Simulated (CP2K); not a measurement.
# NEXAFS of aminocyclopropane from linear-response TDDFT

Where do the core excitations of aminocyclopropane lie (C K edge), and which settings decide that?

Method: linear-response TDDFT with core-valence separation, all-electron GAPW, in CP2K 2026.2.

## Step 1: The starting structure

Bond lengths: N1–C2 1.458 Å, C2–C3 1.501 Å, C2–C4 1.501 Å, C3–C4 1.502 Å, N1–H5 1.019 Å, N1–H6 1.020 Å, C2–H7 1.088 Å, C3–H8 1.084 Å, C3–H9 1.083 Å, C4–H10 1.084 Å, C4–H11 1.083 Å. Angles: N1–C2–C3 119.4°, N1–C2–C4 119.7°, N1–C2–H7 114.3°, C3–C2–C4 60.1°, C3–C2–H7 116.2°, C4–C2–H7 116.7°, C2–N1–H5 111.6°, C2–N1–H6 110.7°, H5–N1–H6 105.9°, C2–C3–C4 60.0°, C2–C3–H8 117.6°, C2–C3–H9 118.7°, C4–C3–H8 118.1°, C4–C3–H9 118.2°.

## Step 2: Geometry

The start structure is a rough guess, built from the bonding pattern.

Input file run.inp:

```
&GLOBAL
  PROJECT mol
  RUN_TYPE GEO_OPT
  PRINT_LEVEL LOW
  PREFERRED_DIAG_LIBRARY SCALAPACK
&END GLOBAL
&MOTION
  &GEO_OPT
    OPTIMIZER BFGS
    MAX_ITER 60
    MAX_FORCE 6.0E-4
    MAX_DR 6.0E-3
    RMS_DR 3.0E-3
  &END GEO_OPT
&END MOTION
&FORCE_EVAL
  &DFT
    BASIS_SET_FILE_NAME BASIS_MOLOPT_UZH
    POTENTIAL_FILE_NAME POTENTIAL_UZH
    CHARGE 0
    &MGRID
      CUTOFF 320
      REL_CUTOFF 40
    &END MGRID
    &SCF
      EPS_SCF 1.0E-6
      MAX_SCF 60
    &END SCF
    &XC
      &XC_FUNCTIONAL PBE
      &END XC_FUNCTIONAL
    &END XC
  &END DFT
  &SUBSYS
    &CELL
      ABC 12 12 12
      PERIODIC XYZ
    &END CELL
    &TOPOLOGY
      &CENTER_COORDINATES
      &END CENTER_COORDINATES
    &END TOPOLOGY
    &COORD
      N     1.495300    0.506300    0.399000
      C     0.231500    0.489800   -0.326900
      C    -1.048600    0.277400    0.426700
      C    -0.521700   -0.799300   -0.479100
      H     1.486300   -0.144900    1.183000
      H     2.260800    0.207200   -0.204400
      H     0.187200    1.184300   -1.163700
      H    -1.920500    0.834600    0.103600
      H    -1.002200    0.115200    1.496900
      H    -1.041400   -0.973000   -1.414500
      H    -0.126600   -1.697700   -0.020700
    &END COORD
    &KIND N
      BASIS_SET TZV2P-MOLOPT-PBE-GTH-q5
      POTENTIAL GTH-PBE-q5
    &END KIND
    &KIND C
      BASIS_SET TZV2P-MOLOPT-PBE-GTH-q4
      POTENTIAL GTH-PBE-q4
    &END KIND
    &KIND H
      BASIS_SET TZV2P-MOLOPT-PBE-GTH-q1
      POTENTIAL GTH-PBE-q1
    &END KIND
  &END SUBSYS
&END FORCE_EVAL
```

Run with:

```console
OMP_NUM_THREADS=2 cp2k.psmp -i run.inp -o run.out
```

Numbers of over 12 decimals in the logs are rounded to 6 here.

The log of the run:

```text
 [... set-up and first SCF ...]
    13 DIIS/Diag.  0.43E-06    1.9     0.00000038       -31.1371981272 -1.09E-12
  *** SCF run converged in    13 steps ***
  Electronic density on regular grids:        -24.0000000001       -0.0000000001
  Core density on regular grids:               23.9999999983       -0.0000000017
  Total charge density on r-space grids:       -0.0000000017
  Total charge density g-space grids:          -0.0000000017
  Overlap energy of the core charge distribution:               2.07099e-06
[...]
Total charge density on r-space grids:       -0.0000000016
  Total charge density g-space grids:          -0.0000000016
  Overlap energy of the core charge distribution:               1.78922e-06
  Self energy of the core charge distribution:                -74.686783
  Core Hamiltonian energy:                                     23.423799
  Hartree energy:                                              30.429130
  Exchange-correlation energy:                                -10.305298
  Total energy:                                               -31.139151
 ENERGY| Total FORCE_EVAL ( QS ) energy [hartree]            -31.139151
```

Wall time 6.5 min (2 threads of Arm Neoverse N1, shared host); peak memory 1 GiB; 11 min of CPU time.

The optimisation converged. Bond lengths (Å): N1–C2 1.449, C2–C3 1.502, C2–C4 1.521, C3–C4 1.521, N–H 1.022, C–H 1.089 to 1.092.

## Step 3: C K edge, PBEh(45%), aug-cc-pVDZ

One atom of each bonding pattern is excited: C2 (bonded to 2 C, N and H) and C3 (bonded to 2 C and 2 H). In this conformer some atoms with the same bonds differ in their surroundings; their lines aren't computed.

Input file run.inp:

```
&GLOBAL
  PROJECT mol
  RUN_TYPE ENERGY
  PRINT_LEVEL LOW
  PREFERRED_DIAG_LIBRARY SCALAPACK
&END GLOBAL
&FORCE_EVAL
  &DFT
    BASIS_SET_FILE_NAME EMSL_BASIS_SETS
    POTENTIAL_FILE_NAME POTENTIAL
    AUTO_BASIS RI_XAS MEDIUM
    CHARGE 0
    &MGRID
      CUTOFF 300
      REL_CUTOFF 50
      NGRIDS 5
    &END MGRID
    &QS
      METHOD GAPW
    &END QS
    &POISSON
      PERIODIC NONE
      PSOLVER WAVELET
    &END POISSON
    &SCF
      SCF_GUESS ATOMIC
      EPS_SCF 1.0E-07
      MAX_SCF 60
    &END SCF
    &XC
      &XC_FUNCTIONAL
        &HYB_GGA_XC_PBEH
          _BETA 0.45
        &END HYB_GGA_XC_PBEH
      &END XC_FUNCTIONAL
      &HF
        FRACTION 0.45
        &MEMORY
          MAX_MEMORY 4800
        &END MEMORY
      &END HF
    &END XC
    &XAS_TDP
      &DONOR_STATES
        DEFINE_EXCITED BY_INDEX
        ATOM_LIST 2 3
        STATE_TYPES 1s 1s
        N_SEARCH 4
        LOCALIZE
      &END DONOR_STATES
      TAMM_DANCOFF T
      N_EXCITED 30
      GRID C 150 200
      &KERNEL
        RI_REGION 3
        &XC_FUNCTIONAL
          &HYB_GGA_XC_PBEH
            _BETA 0.45
          &END HYB_GGA_XC_PBEH
        &END XC_FUNCTIONAL
        &EXACT_EXCHANGE
          FRACTION 0.45
        &END EXACT_EXCHANGE
      &END KERNEL
    &END XAS_TDP
    &LOCALIZE
    &END LOCALIZE
  &END DFT
  &SUBSYS
    &CELL
      ABC 13 13 13
      PERIODIC NONE
    &END CELL
    &TOPOLOGY
      &CENTER_COORDINATES
      &END CENTER_COORDINATES
    &END TOPOLOGY
    &COORD
      N     1.499024    0.527753    0.417239
      C     0.254135    0.473751   -0.323273
      C    -1.036364    0.259438    0.414114
      C    -0.538260   -0.804178   -0.552498
      H     1.419395    0.010874    1.294793
      H     2.255589    0.092460   -0.115107
      H     0.224596    1.203201   -1.134729
      H    -1.904802    0.855263    0.137767
      H    -0.969614    0.037855    1.479801
      H    -1.064989   -0.934851   -1.497533
      H    -0.138711   -1.721567   -0.120574
    &END COORD
    &KIND N
      BASIS_SET aug-cc-pVDZ
      POTENTIAL ALL
    &END KIND
    &KIND C
      BASIS_SET aug-cc-pVDZ
      POTENTIAL ALL
    &END KIND
    &KIND H
      BASIS_SET aug-cc-pVDZ
      POTENTIAL ALL
    &END KIND
  &END SUBSYS
&END FORCE_EVAL
```

The log of the run:

```text
[banner, memory and clock lines left out]
 [... set-up lines ...]
 [... banner ...]
 TOTAL NUMBERS AND MAXIMUM NUMBERS
  Total number of            - Atomic kinds:                                   3
                             - Atoms:                                         11
                             - Shell sets:                                    67
                             - Shells:                                        71
                             - Primitive Cartesian functions:                117
                             - Cartesian basis functions:                    163
                             - Spherical basis functions:                    155
  Maximum angular momentum of the orbital basis functions:                     2
 SCF PARAMETERS         Density guess:                                    ATOMIC
                        max_scf:                                              60
                        max_scf_history:                                       0
                        max_diis:                                              4
                        eps_scf:                                        1.00E-07
                        eps_scf_history:                                0.00E+00
                        eps_diis:                                       1.00E-01
                        eps_eigval:                                     1.00E-05
                        level_shift [a.u.]:                             0.000000
                        Mixing method:                           DIRECT_P_MIXING
                        No outer SCF
 Extrapolation method: initial_guess
 Number of electrons:                                                         32
 Number of occupied orbitals:                                                 16
 Number of molecular orbitals:                                                16
 Number of orbital functions:                                                155
 Number of independent orbital functions:                                    155
 SCF WAVEFUNCTION OPTIMIZATION
  Step     Update method      Time    Convergence         Total energy    Change
     1 P_Mix/Diag. 0.40E+00   14.4     0.39817625      -174.2519560726 -1.74E+02
     2 P_Mix/Diag. 0.40E+00    4.3     0.22031654      -173.6100023914  6.42E-01
     3 P_Mix/Diag. 0.40E+00    4.3     0.13131677      -173.3322111584  2.78E-01
     4 P_Mix/Diag. 0.40E+00    4.2     0.08577296      -173.2074336117  1.25E-01
     5 DIIS/Diag.  0.70E-02    4.1     0.06513302      -173.1480993129  5.93E-02
     6 DIIS/Diag.  0.17E-02    4.2     0.00317414      -173.0819081440  6.62E-02
     7 DIIS/Diag.  0.32E-02    4.2     0.00713109      -173.0818826872  2.55E-05
     8 DIIS/Diag.  0.34E-03    4.2     0.00033771      -173.0819192634 -3.66E-05
     9 DIIS/Diag.  0.90E-04    4.3     0.00006450      -173.0819194572 -1.94E-07
    10 DIIS/Diag.  0.19E-04    4.2     0.00001118      -173.0819194704 -1.32E-08
    11 DIIS/Diag.  0.53E-05    4.1     0.00000780      -173.0819194712 -7.16E-10
    12 DIIS/Diag.  0.18E-05    4.2     0.00000248      -173.0819194712 -8.12E-11
    13 DIIS/Diag.  0.13E-05    4.6     0.00000085      -173.0819194712 -4.86E-12
    14 DIIS/Diag.  0.37E-06    4.2     0.00000028      -173.0819194712 -1.82E-12
    15 DIIS/Diag.  0.20E-06    4.2     0.00000010      -173.0819194712 -1.14E-13
  *** SCF run converged in    15 steps ***
  Electronic density on regular grids:        -24.4837606599        7.5162393401
  Core density on regular grids:               32.0000000000       -0.0000000000
  Hard and soft densities (Lebedev):         -173.3417226564     -165.8254830990
  Total Rho_soft + Rho1_hard - Rho1_soft      -32.0000002173
  Total charge density (r-space):              -0.0000002173
  Total Rho_soft + Rho0_soft (g-space):        -0.0000002702
  Overlap energy of the core charge distribution:               4.94057e-06
  Self energy of the core charge distribution:               -145.011134
  Core Hamiltonian energy:                                    -25.856121
  Hartree energy:                                              56.019577
  Exchange-correlation energy:                                 -6.269891
  Hartree-Fock Exchange energy:                               -11.088321
  GAPW| Exc from hard and soft atomic rho1:                    -8.267592
  GAPW| local Eh = 1 center integrals:                        -32.608442
  Total energy:                                              -173.081919
  !===========================================================================!
  !                              XAS TDP                                      !
  !    Starting TDDFPT driven X-rays absorption spectroscopy calculations     !
  !===========================================================================!
  # Create and initialize the XAS_TDP environment
 LOCALIZE| The spread relative to a set of orbitals is computed
 LOCALIZE| Orbitals to be localized: Those with index between          1 and        4
 LOCALIZE| Spread defined by the Berry phase operator
 LOCALIZE| Optimal unitary transformation generated by Jacobi algorithm
  XAS_TDP| Reference calculation: Restricted Closed-Shell Kohn-Sham
  XAS_TDP| Tamm-Dancoff Approximation (TDA): On
  XAS_TDP| Transition Dipole Representation: VELOCITY
  XAS_TDP| EPS_PGF_XAS: 1.0E-05 (= EPS_PGF_ORB)
  XAS_TDP| EPS_FILTER: 1.0E-10
  XAS_TDP| Radial Grid(s) Info: Kind,  na,  nr
                                   C, 150, 200
  XAS_TDP| RI Region's Radius:  3.00 Ang
  XAS_TDP| XC Kernel Functional(s) used for the kernel:
 [... set-up lines ...]
  XAS_TDP| Exact Exchange Kernel: Yes
  EXACT_EXCHANGE| Scale: 0.450
  EXACT_EXCHANGE| Potential : Coulomb
  EXACT_EXCHANGE| EPS_SCREENING: 1.0E-08
  XAS_TDP| Overlap matrix occupation:  1.00
  # Localizing core orbitals for better identification
    Spread Functional     sum_in -w_i ln(|z_in|^2)    sum_in w_i(1-|z_in|^2)
                          sum_in w_i(1-|z_in|^2)/n
    Initial Spread (Berry) :                 0.4114233088        0.4109415288
                                             0.1027353822
    Localization by iterative Jacobi rotation
    Localization  for spin   1 converged in      2 iterations
    Spread Functional     sum_in -w_i ln(|z_in|^2)    sum_in w_i(1-|z_in|^2)
                          sum_in w_i(1-|z_in|^2)/n
    Total Spread (Berry) :                   0.3661572677        0.3657858922
                                             0.0914464731
  # Diagonalize localized MOs wrt the KS matrix in the subspace of each excited
    atom for better donor state identification.
  # Assign the relevant subset of the    4  lowest energy MOs to excited atoms
                    Associated    Associated        Distance to   MO spread (Ang^2)
  Spin  MO index    atom index     atom kind    MO center (Ang)   -w_i ln(|z_ij|^2)
     1         2             2             C          6.784E-05           2.756E-02
     1         3             3             C          7.814E-05           2.757E-02
  # Integrating the xc kernel on the atomic grids ...
      Excited atom, natoms in RI_REGION:
                 2                   11
                 3                   10
  # Computing the RI 3-center Coulomb integrals ...
  # Computing the RI 3-center Exchange integrals for batch    1(/   1) of 2 atoms of kind: C
  # Start of calculations for donor state of type 1s for atom   2 of kind C
    The following localized MO(s) have been associated with the donor state(s)
    based on the overlap with the components of a minimal STO basis:
                                             Spin   MO index     overlap(sum)
                                                1          2          0.99059
    The next best overlap for spin 1 is 0.00000 for MO with index    1
    Mulliken population analysis retricted to the associated MO(s) yields:
                                                  Spin  MO index     charge
                                                     1         2      0.990
    Calculations done:
    First singlet XAS excitation energy (eV):                284.799825
  # Start of calculations for donor state of type 1s for atom   3 of kind C
    The following localized MO(s) have been associated with the donor state(s)
    based on the overlap with the components of a minimal STO basis:
                                             Spin   MO index     overlap(sum)
                                                1          3          0.99208
    The next best overlap for spin 1 is 0.00000 for MO with index    1
    Mulliken population analysis retricted to the associated MO(s) yields:
                                                  Spin  MO index     charge
                                                     1         3      0.992
    Calculations done:
    First singlet XAS excitation energy (eV):                283.971971
  !===========================================================================!
  !     End of TDDFPT driven X-rays absorption spectroscopy calculations      !
  !===========================================================================!
 ENERGY| Total FORCE_EVAL ( QS ) energy [hartree]           -173.081919
```

Wall time 92 s (2 threads); peak memory 1.6 GiB; 2.6 min of CPU time.

155 basis functions. The leading line of an atom is its first one with 35 % of the strongest within 2.5 eV of its lowest line over the strength cut. The first lines with a strength over 0.0015, states within 0.01 eV together:

```csv
atom,energy (eV),states,"strength, one atom"
"C2 (bonded to 2 C, N and H)",284.80,1,0.0129
,285.33,1,0.0020
,285.64,1,0.0051
,285.81,1,0.0157
,285.96,1,0.0258
,286.32,1,0.0015
,286.69,1,0.0037
C3 (bonded to 2 C and 2 H),283.97,1,0.0062
,284.21,1,0.0162
,284.65,1,0.0105
,285.36,1,0.0153
,285.57,1,0.0130
,285.81,1,0.0029
,286.20,1,0.0021
```

On this uncorrected scale the thresholds (GW2X ionisation energy less its shift, from the run below) lie at C2 286.7 and C3 285.8 eV; lines above them are discretised continuum.

Broadened with Gaussians of full width 0.5 eV, alike atoms added (oscillator strength per eV; rows of zeros left out):

```csv
E (eV),sum,C2,C3
283.50,0.001,0.000,0.001
283.75,0.010,0.000,0.010
284.00,0.030,0.000,0.030
284.25,0.039,0.001,0.038
284.50,0.037,0.009,0.028
284.75,0.044,0.024,0.021
285.00,0.032,0.017,0.015
285.25,0.043,0.009,0.034
285.50,0.074,0.026,0.048
285.75,0.096,0.067,0.029
286.00,0.085,0.070,0.015
286.25,0.046,0.026,0.019
286.50,0.035,0.010,0.025
286.75,0.038,0.017,0.021
287.00,0.044,0.029,0.014
287.25,0.044,0.029,0.015
287.50,0.031,0.017,0.014
287.75,0.019,0.008,0.011
288.00,0.026,0.006,0.020
288.25,0.042,0.017,0.025
288.50,0.044,0.023,0.021
288.75,0.038,0.019,0.019
289.00,0.032,0.018,0.013
289.25,0.030,0.022,0.008
289.50,0.039,0.019,0.019
289.75,0.047,0.018,0.029
290.00,0.027,0.013,0.013
290.25,0.022,0.020,0.002
290.50,0.026,0.025,0.001
290.75,0.019,0.013,0.005
291.00,0.031,0.021,0.010
291.25,0.044,0.035,0.009
291.50,0.038,0.020,0.018
```

## Step 4: GW2X correction, C K edge

Changed: GW2X switched on. The orbitals of the earlier run with this functional and basis are copied in, so most of the SCF is skipped.

Changes to run.inp since step 3:

```diff
@@ -25,3 +25,3 @@
     &SCF
-      SCF_GUESS ATOMIC
+      SCF_GUESS RESTART
       EPS_SCF 1.0E-07
@@ -64,2 +64,4 @@
       &END KERNEL
+      &GW2X
+      &END GW2X
     &END XAS_TDP
```

The log of the run:

```text
 [... SCF ...]
 Total energy:                                              -173.081919
 [...]
  # Start of calculations for donor state of type 1s for atom   2 of kind C
    The following localized MO(s) have been associated with the donor state(s)
    based on the overlap with the components of a minimal STO basis:
                                             Spin   MO index     overlap(sum)
                                                1          2          0.99059
    The next best overlap for spin 1 is 0.00000 for MO with index    1
    Mulliken population analysis retricted to the associated MO(s) yields:
                                                  Spin  MO index     charge
                                                     1         2      0.990
    - GW2X correction for donor MO with spin  1 and MO index    2:
                             iteration                convergence (eV)
                                     1                       11.697469
                                     2                        1.550193
                                     3                        0.012659
                                     4                        0.000001
      Final GW2X shift for this donor MO (eV):   5.818861
    Calculations done:
    First singlet XAS excitation energy (eV):                290.618684
    Ionization potentials for XPS (GW2X):                    292.523895
  # Start of calculations for donor state of type 1s for atom   3 of kind C
    The following localized MO(s) have been associated with the donor state(s)
    based on the overlap with the components of a minimal STO basis:
                                             Spin   MO index     overlap(sum)
                                                1          3          0.99208
    The next best overlap for spin 1 is 0.00000 for MO with index    1
    Mulliken population analysis retricted to the associated MO(s) yields:
                                                  Spin  MO index     charge
                                                     1         3      0.992
    - GW2X correction for donor MO with spin  1 and MO index    3:
                             iteration                convergence (eV)
                                     1                       11.583182
                                     2                        1.539208
                                     3                        0.012647
                                     4                        0.000001
      Final GW2X shift for this donor MO (eV):   5.953308
    Calculations done:
    First singlet XAS excitation energy (eV):                289.925283
    Ionization potentials for XPS (GW2X):                    291.802272
  !===========================================================================!
  !     End of TDDFPT driven X-rays absorption spectroscopy calculations      !
  !===========================================================================!
 ENERGY| Total FORCE_EVAL ( QS ) energy [hartree]           -172.096829
```

Run time: 35 s. Hardware: 2 threads; peak memory 1.6 GiB.

The closing ENERGY line (-172.097 Ha) differs from the SCF total energy (-173.082 Ha); it is printed after the GW2X step and isn't used here.

Against PBEh(45%) in aug-cc-pVDZ, the leading lines move by +5.82 eV (C2, to 290.62) and +5.96 eV (C3, to 289.93).

```csv
atom,GW2X shift (eV),core ionisation energy (eV),leading line (eV),term value (eV)
C2,5.82,292.52,290.62,1.90
C3,5.95,291.80,289.93,1.87
```

[end of part 1 of 2]

[Banner, clock and machine lines of the logs are left out without a mark of their own.]

[Logs are printed without paths, hosts, clocks, repeated set-up lines and the standing remarks that a program may print on its own settings, such as how far it seeks lower states.]

[Hosts, paths, dates, database ids (printed as entryN), source tags and the programs' standing remarks are cut or masked in the printed files.]
